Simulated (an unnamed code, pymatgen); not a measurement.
**Powder pattern of YIr₃C₂**

Space group P6/mmm (no. 191), a = 5.3466 Å, c = 3.0968 Å.

| site | atom | x | y | z |
| --- | --- | --- | --- | --- |
| 3g | Ir | 1/2 | 1/2 | 1/2 |
| 1a | Y | 0 | 0 | 0 |
| 2c | C | 1/3 | 2/3 | 0 |

The structure is made up (other elements in a known structure type) and was relaxed with DFT (PBEsol) in that symmetry; it need not be stable.

Q: Which lines appear with neutrons of λ = 1.494 Å (absorption by Ir left out) between 5° and 85°, and how strong are they (lines of intensity 1 or more; no thermal factor)?

```
2θ (°)   d (Å)      I  hkl
18.568  4.6303   22.2  100
27.917  3.0968    4.3  001
32.452  2.6733    9.2  110
33.739  2.5741   21.5  101
37.648  2.3151   69.5  200
43.326  2.0236  100.0  111
47.514  1.8543   80.2  201
50.534  1.7501    6.9  210
57.689  1.5484   28.9  002
57.892  1.5434    3.4  300
58.718  1.5236   16.5  211
61.153  1.4685    5.1  102
65.472  1.3814   51.5  301
67.768  1.3399    5.3  112
67.954  1.3366   68.2  220
70.955  1.2871   49.9  202
71.138  1.2842    4.1  310
74.991  1.2272    5.0  221
78.058  1.1863   11.2  311
80.204  1.1597    7.2  212
80.379  1.1576   21.5  400
```

The strongest lines are 111 at 43.33°, 201 at 47.51° and 200 at 37.65°. Calculated with pymatgen: kinematic powder neutron diffraction, constant wavelength, bound coherent scattering lengths of natural elements, Lorentz factor 1/(sin² θ cos θ), nuclear scattering alone.

Intensity goes as |F|² × multiplicity × Lorentz factor, with F = Σ b exp(−B s²) × Σ exp 2πi(hx + ky + lz) over the elements, s = sin θ/λ (b in fm):

| hkl | s (Å⁻¹) | Ir: b·T × phase sum | Y: b·T × phase sum | C: b·T × phase sum | abs F | m | L | I |
| --- | --- | --- | --- | --- | --- | --- | --- | --- |
| 111 | 0.247 | 10.60 × (1.00) | 7.75 × (1.00) | 6.65 × (2.00) | 31.6 | 12 | 7.9 | 100.0 |
| 200 | 0.216 | 10.60 × (3.00) | 7.75 × (1.00) | 6.65 × (-1.00) | 32.9 | 6 | 10.1 | 69.5 |
| 300 | 0.324 | 10.60 × (-1.00) | 7.75 × (1.00) | 6.65 × (2.00) | 10.4 | 6 | 4.9 | 3.4 |

For 111, |F| is 60 % of what all atoms in phase would give; for 300 it is 20 %.

Run times and hardware (YIr3C2), all on 4 threads of Arm Neoverse V1, shared host:

| program | run | level | atoms | k-mesh | cutoff | wall time |
| --- | --- | --- | --- | --- | --- | --- |
| pymatgen | neutron powder pattern | – | – | – | – | 2.1 s |
| unnamed code | cell relaxation | PBEsol | 6 | 6×6×8 | 420 eV | 14 s |

[Logs are printed without paths, hosts, clocks, repeated set-up lines and the standing remarks that a program may print on its own settings, such as how far it seeks lower states.]

[A formula made up here can match a known compound.]
